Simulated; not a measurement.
# Al(100) + 1 ML H (hollow) / vacuum / Al(100): current against voltage, part 2 of 2

Does a monolayer on one electrode make the current depend on the sign of the bias? Case: Al(100) + 1 ML H (hollow) / vacuum / Al(100).

unnamed code; plane-wave DFT, PBE, PAW files; relaxation of a short slab with its outermost layers held (the session's first sound run).

So far. Step 2 (Relaxing the junction's middle): The largest force component on a free atom ends at 0.015 eV/Å, under the tolerance of 0.03, after 5 steps.

## Step 3: The bias sweep

Bulk layers are now laid under and over the relaxed middle, so that the leads repeat exactly. The density is solved on a 7×7 mesh with one point along the slab's normal, since vacuum closes the cell; the transmission takes a finer 14×14 mesh, because tunnelling weighs small parts of the zone. The current is taken at 300 K, and the energy step of 0.036 eV resolves that Fermi function; the density is filled with the wider smearing of 0.1 eV, which the coarser mesh needs. The outer part of each lead acts as a reservoir. Both signs of the bias are run because the two electrodes differ.

This step: plane-wave DFT, PBE, PAW files; density and current solved under bias between two reservoirs (Landauer), middle relaxed in a short slab, bulk layers laid on.

System of this step: Al(100) + 1 ML H (hollow) / vacuum / Al(100). The cell holds 26 atoms: 25 Al and 1 H. Its edges and angles: a = 2.862 Å, b = 2.862 Å, c = 65.968 Å, α = 90.0°, β = 90.0°, γ = 90.0°. It derives from Al. Regions: left lead, 14 atoms (13 Al and 1 H); right lead, 12 atoms (12 Al). Vacuum lies along c.

Input file input.yaml:

```yaml
crystal:
  lattice:
    - [2.862347037, 0.0, 0.0]
    - [0.0, 2.862347037, 0.0]
    - [0.0, 0.0, 65.968288319]
  atoms:
    - { symbol: Al, position: [0.0, 0.0, 0.1061115906] }
    - { symbol: Al, position: [0.5, 0.5, 0.1367927716] }
    - { symbol: Al, position: [0.0, 0.0, 0.1674739527] }
    - { symbol: Al, position: [0.5, 0.5, 0.1981551338] }
    - { symbol: Al, position: [0.0, 0.0, 0.2288363149] }
    - { symbol: Al, position: [0.5, 0.5, 0.259517496] }
    - { symbol: Al, position: [0.0, 0.0, 0.2901986771] }
    - { symbol: Al, position: [0.5, 0.5, 0.3208798582] }
    - { symbol: Al, position: [0.0, 0.0, 0.3515610393] }
    - { symbol: Al, position: [0.5, 0.5, 0.3822422204] }
    - { symbol: Al, position: [0.0, 0.0, 0.4129234014] }
    - { symbol: Al, position: [0.5, 0.5, 0.4433849179] }
    - { symbol: Al, position: [0.0, 0.0, 0.4746583413] }
    - { symbol: H, position: [0.5, 0.5, 0.4859538225] }
    - { symbol: Al, position: [0.0, 0.0, 0.5550951188] }
    - { symbol: Al, position: [0.5, 0.5, 0.5870765986] }
    - { symbol: Al, position: [0.0, 0.0, 0.6177577796] }
    - { symbol: Al, position: [0.5, 0.5, 0.6484389607] }
    - { symbol: Al, position: [0.0, 0.0, 0.6791201418] }
    - { symbol: Al, position: [0.5, 0.5, 0.7098013229] }
    - { symbol: Al, position: [0.0, 0.0, 0.740482504] }
    - { symbol: Al, position: [0.5, 0.5, 0.7711636851] }
    - { symbol: Al, position: [0.0, 0.0, 0.8018448662] }
    - { symbol: Al, position: [0.5, 0.5, 0.8325260473] }
    - { symbol: Al, position: [0.0, 0.0, 0.8632072284] }
    - { symbol: Al, position: [0.5, 0.5, 0.8938884094] }
kpoints:
  mp_grid: { grid: [7, 7, 1] }
hamiltonian:
  xc: pbe
scf:
  occupations: { method: fermi_dirac, width: 0.1 }
  max_iter: 80
output:
  current_voltage:
    leads: [[4, 6], [20, 22]]
    bias: [0.5, -0.5, 1.0, -1.0]
    kmesh: [14, 14]
    de: 0.036
    electrode_ends: [13, 14]
  write_potential: true
  write_density: true
  volumetric_format: npy
  elf: true
```

On the command line:

```
dft run input.yaml --threads 8 --pin off --max-ram 14336MiB --backend cpu --events-out ev --progress --plain --runs-dir out
```

Numbers of over 12 decimals in the logs are rounded to 6 here.

The log of the run:

```text
[...]
Crystal: 26 atoms, lattice volume = 540.480 Å³
Basis set: ecut = 420 eV, 10569 PW (Γ)
Bands: 64, of which v1, the nominal top of the filled ones, is band 38 counted from 1 (37 counted from 0)
Symmetry: 8 space group operations
[...]
k-points: 10 of 49
[...]
SCF iter   1: F=—  HF=-13451.628158 eV  |F-HF|=—  |Δ(HF+E_count)|=         —  Δρ=2.85e-3  dr2=5.55e0  ethr=1.77e-3  ⟨swp⟩=11.1  Hψ=3761  notcnv=0  defer=23
[...]
SCF iter   7: F=-13451.556849 eV  HF=-13451.556849 eV  |F-HF|=1.93e-8  |Δ(HF+E_count)|=   2.77e-8  Δρ=1.09e-6  dr2=2.78e-8  ethr=1.32e-10  ⟨swp⟩=39.5  Hψ=4370  notcnv=0
[...]
SCF 1 converged in 7 iterations: F = -13451.556849 eV  dr2 = 2.78e-8
[...]
bias +0 V, iteration  1: dr2 7.56e-2 eV, mean Fermi level 5.1637 eV
bias +0 V, iteration  2: dr2 7.00e-4 eV, mean Fermi level 5.1597 eV
bias +0 V, iteration  3: dr2 5.59e-5 eV, mean Fermi level 5.1591 eV
bias +0 V, iteration  4: dr2 2.39e-6 eV, mean Fermi level 5.1590 eV
bias +0 V, iteration  5: dr2 2.41e-7 eV, mean Fermi level 5.1588 eV
bias +0 V, iteration  6: dr2 8.06e-9 eV, mean Fermi level 5.1588 eV
bias +0.5 V, iteration  1: dr2 9.77e1 eV, mean Fermi level 5.1246 eV
bias +0.5 V, iteration  2: dr2 9.56e0 eV, mean Fermi level 5.1441 eV
bias +0.5 V, iteration  3: dr2 1.10e-2 eV, mean Fermi level 5.1520 eV
bias +0.5 V, iteration  4: dr2 1.45e-3 eV, mean Fermi level 5.1517 eV
bias +0.5 V, iteration  5: dr2 5.17e-5 eV, mean Fermi level 5.1518 eV
bias +0.5 V, iteration  6: dr2 7.07e-6 eV, mean Fermi level 5.1518 eV
bias +0.5 V, iteration  7: dr2 1.11e-6 eV, mean Fermi level 5.1518 eV
bias +0.5 V, iteration  8: dr2 2.59e-7 eV, mean Fermi level 5.1519 eV
bias +0.5 V, iteration  9: dr2 1.95e-8 eV, mean Fermi level 5.1519 eV
bias -0.5 V, iteration  1: dr2 2.90e-3 eV, mean Fermi level 5.1638 eV
bias -0.5 V, iteration  2: dr2 1.02e-4 eV, mean Fermi level 5.1652 eV
bias -0.5 V, iteration  3: dr2 9.57e-6 eV, mean Fermi level 5.1652 eV
bias -0.5 V, iteration  4: dr2 1.30e-6 eV, mean Fermi level 5.1652 eV
bias -0.5 V, iteration  5: dr2 1.69e-7 eV, mean Fermi level 5.1652 eV
bias -0.5 V, iteration  6: dr2 7.44e-9 eV, mean Fermi level 5.1652 eV
bias +1 V, iteration  1: dr2 1.98e-2 eV, mean Fermi level 5.1418 eV
bias +1 V, iteration  2: dr2 2.40e-4 eV, mean Fermi level 5.1445 eV
bias +1 V, iteration  3: dr2 3.13e-5 eV, mean Fermi level 5.1451 eV
bias +1 V, iteration  4: dr2 1.08e-6 eV, mean Fermi level 5.1452 eV
bias +1 V, iteration  5: dr2 1.15e-7 eV, mean Fermi level 5.1452 eV
bias +1 V, iteration  6: dr2 2.49e-8 eV, mean Fermi level 5.1452 eV
bias -1 V, iteration  1: dr2 8.46e-3 eV, mean Fermi level 5.1694 eV
bias -1 V, iteration  2: dr2 2.41e-4 eV, mean Fermi level 5.1730 eV
bias -1 V, iteration  3: dr2 2.46e-5 eV, mean Fermi level 5.1734 eV
bias -1 V, iteration  4: dr2 1.64e-6 eV, mean Fermi level 5.1737 eV
bias -1 V, iteration  5: dr2 8.09e-8 eV, mean Fermi level 5.1736 eV
transmission: 131 of 1260 steps passed
transmission: 255 of 1260 steps passed
[...]
transmission: 1260 of 1260 steps passed
WARN: The output density's exchange-correlation potential varies sharply where the density is thin. Do not read a vacuum level from v_tot or v_xc, or from such a field of the output density. On a cell that repeats whose density bears no net charge and no dipole along the vacuum's axis use v_es (v_loc + v_h of the components); under efield.dipole_correction with no amplitude use v_es + v_field, which holds any externa [...]
SCF converged after 7 iterations
Free energy (F): -13451.556849 eV
[...]
Internal energy: -13451.227652 eV  (E = F + TS)
E sigma→0 (E₀):  -13451.392250 eV
Entropy (-TS):   -0.329197 eV (-12.661 meV/atom)
Fermi energy:    5.169414 eV
[...]
--- Band table (eV; the first three rows and the last of 10) ---
  k-point 0: bands = [... 34 lower, 8.3460, 8.9609, 9.1476, 9.8614, 9.9707, 10.4180, 10.4363, 10.5777, ... 22 higher]
  k-point 1: bands = [... 34 lower, 6.9348, 6.9829, 7.1284, 7.2909, 7.3796, 7.5757, 7.5971, 7.7943, ... 22 higher]
  k-point 2: bands = [... 34 lower, 4.0146, 4.1371, 4.4134, 4.5891, 4.9961, 5.1420, 5.6707, 5.7104, ... 22 higher]
  k-point 9: bands = [... 34 lower, 4.3654, 4.4245, 4.6041, 4.6191, 4.7687, 5.0105, 5.0386, 5.0814, ... 22 higher]
--- Current–voltage curve ---
  leads      : [4, 6] from 7.00 to 27.24 and [20, 22] from 38.73 to 58.97 Å, reservoirs outside 19.88 and 46.09
  electrodes : end at 32.06 and 36.62 Å
  density    : 113 bands, filled at a thermal energy of 1.000e-1 eV; current at 300 K
  bias (V)   current (A)   every other point   every other energy   edges, levels   drop (V)   electrons moved   misfit (meV)   iterations
        +0      0.0000e0            0.0000e0             0.0000e0        0.0000e0     +0.000            0.00e0           25.2   6
      +0.5     1.1105e-6           1.2083e-6            1.1091e-6      8.0379e-10     +0.487           8.73e-3           24.7   9
      -0.5    -8.4985e-7          -9.6732e-7           -8.5131e-7      5.5369e-11     -0.485          -8.87e-3           26.2   6
        +1     1.8643e-6           2.3194e-6            1.8507e-6      8.1605e-10     +0.977           1.78e-2           25.3   6
        -1    -1.5592e-6          -1.5751e-6           -1.5601e-6      3.9509e-10     -0.981          -1.80e-2           27.2   5
  At 0 V the conductance is 1.5410e-6 S, 1.8808e13 S/m².
```

It took 4 min on 8 threads of Arm Neoverse V1, shared host; peak memory 2.6 GiB.

This step gave:

| Quantity | Value |
| --- | --- |
| free energy | -13451.5568 eV |
| energy at zero smearing | -13451.3923 eV |
| Fermi energy | 5.169 eV |
| conductance at 0 V | 1.88e13 S/m² |
| conductance at 0 V per cell | 0.01989 G₀ |
| current at 0.5 V | 1.11e-6 A |
| voltage drop at 0.5 V | 0.4867 V |
| current at -0.5 V | -8.50e-7 A |
| voltage drop at -0.5 V | -0.4850 V |
| current at 1 V | 1.86e-6 A |
| voltage drop at 1 V | 0.9774 V |
| current at -1 V | -1.56e-6 A |
| voltage drop at -1 V | -0.9809 V |
| cell area | 8.193 Å² |
| I/V at the lowest positive bias, per cell | 0.02867 G₀ |

Cell area 8.193 Å². Current through one cell, I against bias:

| bias (V) | current through one cell, I (μA) |
| --- | --- |
| -1.000 | -1.56 |
| -0.500 | -0.850 |
| 0.000 | 0 |
| 0.500 | 1.11 |
| 1.000 | 1.86 |

Curves for up to five of the biases; the window between the two Fermi levels is ±V/2. Table of transmission per spin, zone mean by energy, zero at the mean Fermi level; read off at these points:

| energy (eV) | 0 V | 0.5 V | -0.5 V | 1 V | -1 V |
| --- | --- | --- | --- | --- | --- |
| -0.792 | - | - | - | 0.00796 | 0.00993 |
| -0.720 | - | - | - | 0.0367 | 0.00757 |
| -0.648 | - | - | - | 0.00909 | 0.00853 |
| -0.612 | - | - | - | 0.00818 | 0.00912 |
| -0.540 | - | 0.0150 | 0.0109 | 0.00853 | 0.0164 |
| -0.468 | - | 0.0364 | 0.0117 | 0.00926 | 0.0106 |
| -0.396 | - | 0.0137 | 0.0144 | 0.0114 | 0.0118 |
| -0.360 | - | 0.0131 | 0.0518 | 0.0147 | 0.0130 |
| -0.288 | 0.0190 | 0.0133 | 0.0223 | 0.0382 | 0.0139 |
| -0.252 | 0.0358 | 0.0139 | 0.0208 | 0.0162 | 0.0142 |
| -0.216 | 0.0204 | 0.0148 | 0.0164 | 0.0142 | 0.0143 |
| -0.144 | 0.0171 | 0.0186 | 0.0179 | 0.0210 | 0.0189 |
| -0.108 | 0.0175 | 0.0238 | 0.0195 | 0.0282 | 0.0211 |
| -0.036 | 0.0179 | 0.0327 | 0.0256 | 0.0399 | 0.0274 |
| 0.000 | 0.0192 | 0.0211 | 0.0259 | 0.0277 | 0.0205 |
| 0.036 | 0.0209 | 0.0208 | 0.0187 | 0.0204 | 0.0195 |
| 0.108 | 0.0296 | 0.0351 | 0.0207 | 0.0200 | 0.0212 |
| 0.144 | 0.0382 | 0.0365 | 0.0237 | 0.0217 | 0.0219 |
| 0.180 | 0.0506 | 0.0438 | 0.0254 | 0.0272 | 0.0233 |
| 0.216 | 0.0284 | 0.0493 | 0.0264 | 0.0430 | 0.0307 |
| 0.288 | 0.0280 | 0.0272 | 0.0294 | 0.0282 | 0.0225 |
| 0.360 | - | 0.0289 | 0.0404 | 0.0262 | 0.0241 |
| 0.396 | - | 0.0322 | 0.0511 | 0.0237 | 0.0259 |
| 0.468 | - | 0.0558 | 0.0304 | 0.0244 | 0.0272 |
| 0.540 | - | 0.0331 | 0.0331 | 0.0281 | 0.0309 |
| 0.612 | - | - | - | 0.0405 | 0.0391 |
| 0.648 | - | - | - | 0.0533 | 0.0463 |
| 0.720 | - | - | - | 0.0346 | 0.0366 |
| 0.792 | - | - | - | 0.0353 | 0.0422 |

The open channels of the leads at 0 V, zone mean by energy, zero at the Fermi level:

| energy (eV) | channels left | channels right |
| --- | --- | --- |
| -0.288 | 1.62 | 1.62 |
| -0.252 | 1.62 | 1.54 |
| -0.216 | 1.56 | 1.56 |
| -0.180 | 1.56 | 1.60 |
| -0.144 | 1.60 | 1.60 |
| -0.108 | 1.60 | 1.62 |
| -0.072 | 1.66 | 1.66 |
| -0.036 | 1.66 | 1.66 |
| 0.000 | 1.70 | 1.62 |
| 0.036 | 1.62 | 1.62 |
| 0.072 | 1.62 | 1.62 |
| 0.108 | 1.62 | 1.70 |
| 0.144 | 1.70 | 1.68 |
| 0.180 | 1.68 | 1.67 |
| 0.216 | 1.67 | 1.63 |
| 0.252 | 1.63 | 1.63 |
| 0.288 | 1.63 | 1.63 |

The Hartree potential energy less that at 0 V, planar mean by z:

| z (Å) | 0.5 V (eV) | -0.5 V (eV) | 1 V (eV) | -1 V (eV) |
| --- | --- | --- | --- | --- |
| 2.5 | 0.105 | -0.113 | 0.213 | -0.239 |
| 5.0 | 0.219 | -0.216 | 0.441 | -0.450 |
| 7.5 | 0.243 | -0.242 | 0.486 | -0.478 |
| 10.0 | 0.243 | -0.245 | 0.485 | -0.484 |
| 12.5 | 0.241 | -0.245 | 0.484 | -0.490 |
| 15.0 | 0.240 | -0.240 | 0.483 | -0.481 |
| 17.5 | 0.239 | -0.232 | 0.480 | -0.466 |
| 20.0 | 0.239 | -0.233 | 0.480 | -0.472 |
| 22.5 | 0.239 | -0.237 | 0.480 | -0.479 |
| 25.0 | 0.238 | -0.237 | 0.479 | -0.478 |
| 27.5 | 0.238 | -0.236 | 0.481 | -0.478 |
| 30.0 | 0.234 | -0.232 | 0.474 | -0.473 |
| 32.5 | 0.217 | -0.216 | 0.439 | -0.436 |
| 35.0 | -0.185 | 0.192 | -0.381 | 0.396 |
| 37.5 | -0.250 | 0.252 | -0.504 | 0.509 |
| 40.0 | -0.246 | 0.249 | -0.497 | 0.505 |
| 42.5 | -0.251 | 0.251 | -0.503 | 0.509 |
| 45.0 | -0.250 | 0.252 | -0.501 | 0.510 |
| 47.5 | -0.245 | 0.252 | -0.492 | 0.510 |
| 50.0 | -0.253 | 0.254 | -0.506 | 0.511 |
| 52.5 | -0.258 | 0.255 | -0.517 | 0.513 |
| 55.0 | -0.257 | 0.256 | -0.515 | 0.514 |
| 57.5 | -0.258 | 0.257 | -0.513 | 0.515 |
| 60.0 | -0.256 | 0.255 | -0.513 | 0.513 |
| 62.5 | -0.177 | 0.167 | -0.362 | 0.337 |
| 65.0 | -0.0606 | 0.0493 | -0.124 | 0.0957 |

Electrostatic potential energy in the ca plane at fractional y = 0.500, with atoms of Al and H within 0.2 Å of it. With pseudopotentials it is smooth inside the atoms' cores, unlike the true potential.

Ten even steps from '0' (-14 eV) to '9' (9 eV), each cell a mean:
```
88876678877888766788877899999999998778887667
88631247888886311478888889999999998888863114
87302115888873021158886469999999999998740210
86125404899872154047883028999999999998721550
87214305889873143047885148999999999998731330
87510036888875100268888789999999999888851002
88754468888887644688878899999999998888876446
88877788877888877888777899999999998778888778
```
Columns run along c (16.0 Å, from fractional 0.36 to 0.60 of the cell; values clipped at the 3rd and 97th percentile), rows up along a (2.9 Å). Atoms in or near the plane, at fractional coordinates: Al at (0.38, 0.50), Al at (0.44, 0.50), H at (0.49, 0.50), Al at (0.59, 0.50).

ELF in the ca plane at fractional y = 0.500, with atoms of Al and H within 0.2 Å of it. It is the smooth field of the valence electrons, not physical close to the nuclei.

Values, 5 rows by 16 columns, each cell a mean:
```
0.58 0.61 0.61 0.54 0.58 0.61 0.64 0.48 0.50 0.19 0.01 0.25 0.64 0.60 0.61 0.62
0.48 0.21 0.44 0.35 0.48 0.22 0.44 0.32 0.87 0.56 0.01 0.12 0.33 0.37 0.43 0.22
0.40 0.14 0.30 0.28 0.42 0.15 0.28 0.30 0.97 0.70 0.02 0.08 0.20 0.28 0.30 0.16
0.52 0.37 0.53 0.42 0.52 0.38 0.55 0.36 0.75 0.43 0.01 0.16 0.44 0.45 0.53 0.38
0.59 0.62 0.61 0.58 0.59 0.62 0.64 0.52 0.43 0.14 0.01 0.28 0.69 0.64 0.60 0.63
```
Columns run along c (16.0 Å, from fractional 0.36 to 0.60 of the cell), rows up along a (2.9 Å). Atoms in or near the plane, at fractional coordinates: Al at (0.38, 0.50), Al at (0.44, 0.50), H at (0.49, 0.50), Al at (0.59, 0.50).

Valence density in the ca plane at fractional y = 0.500, with atoms of Al and H within 0.2 Å of it. It is the smooth field of the valence electrons, not physical close to the nuclei.

Values in units of 1e-1 e/Å³, 5 rows by 16 columns, each cell a mean:
```
1.9 2.1 2.0 1.8 1.9 2.1 2.0 1.8 1.7 0.4 0.1 0.3 1.2 1.8 1.9 2.1
1.8 1.4 1.8 1.4 1.8 1.4 1.8 1.7 4.1 0.8 0.1 0.2 0.8 1.3 1.7 1.4
1.7 0.9 1.6 1.3 1.7 0.9 1.5 1.7 7.9 1.1 0.1 0.2 0.7 1.2 1.5 0.9
1.8 1.7 2.0 1.6 1.8 1.8 2.0 1.7 2.8 0.6 0.1 0.2 0.9 1.5 1.9 1.8
1.9 2.0 2.0 1.9 1.9 2.0 2.0 1.9 1.5 0.3 0.1 0.3 1.3 1.9 1.9 2.0
```
Columns run along c (16.0 Å, from fractional 0.36 to 0.60 of the cell), rows up along a (2.9 Å). Atoms in or near the plane, at fractional coordinates: Al at (0.38, 0.50), Al at (0.44, 0.50), H at (0.49, 0.50), Al at (0.59, 0.50).

The biased cycles converged, and the potential of a lead differs from one period to the next by at most 27 meV, within some hundredths of an eV as wanted.

By hand: at 1 V the transmission averages 0.0245 per spin between −V/2 and V/2, so I ≈ G0 T V = 7.748×10⁻⁵ S × 0.0245 × 1 V = 1.9e-6 A, against 1.9e-6 A from the program's sum.

## Step 4: Differences of the sweep

This step: plane-wave DFT, PBE, PAW files; density and current solved under bias between two reservoirs (Landauer), differences of the sweep.

dI/dV by differences against bias:

| bias (V) | dI/dV by differences (G0 a cell) |
| --- | --- |
| -0.750 | 0.0183 |
| -0.250 | 0.0219 |
| 0.250 | 0.0287 |
| 0.750 | 0.0195 |

Rectification, by row:

| \|V\| (V) | I(+V) / \|I(-V)\| |
| --- | --- |
| 0.5 | 1.307 |
| 1 | 1.196 |

## Step 5: Outcome

| Quantity | Value |
| --- | --- |
| conductance at 0 V | 1.9e13 S/m² |
| current density at -1 V | -1.90e13 A/m² |
| current density at -0.5 V | -1.04e13 A/m² |
| current density at 0.5 V | 1.36e13 A/m² |
| current density at 1 V | 2.28e13 A/m² |
| voltage drop at 1 V | 0.977 V |

What this shows: The junction passes 2.3e13 A/m² at 1 V and has a conductance of 1.9e13 S/m² at 0 V. With 0.020 G0 per surface cell the junction is in the tunnelling regime. 97.7 % of the bias falls between the cuts in the two leads at 1 V, the rest at the reservoirs. From 0.5 to 1 V in size, I/V changes by a factor of 0.84 on the positive branch (sublinear) and 0.92 on the negative one (near linear). The conductance at 0 V is 0.69 times I/V at 0.5 V: the 0 V transmission averaged over ±0.25 eV is 0.024; the step from there to 0.029 is the change of the transmission under bias. At ±1 V the current is 1.2 times larger when the lower lead has the higher Fermi level, and the half mesh gives the same sense (1.5). On every other k-point the current differs by up to 24 % (at 1 V), so the mesh isn't converged. After relaxation the H layer stands 0.75 Å over the lower face and 4.6 Å under the upper one. A full monolayer in a 1×1 cell is an idealisation; many of these adsorbates order at lower coverage.

[Logs are printed without paths, hosts, clocks, repeated set-up lines and the standing remarks that a program may print on its own settings, such as how far it seeks lower states.]

[Hosts, paths, dates, database ids (printed as entryN), source tags and the programs' standing remarks are cut or masked in the printed files.]
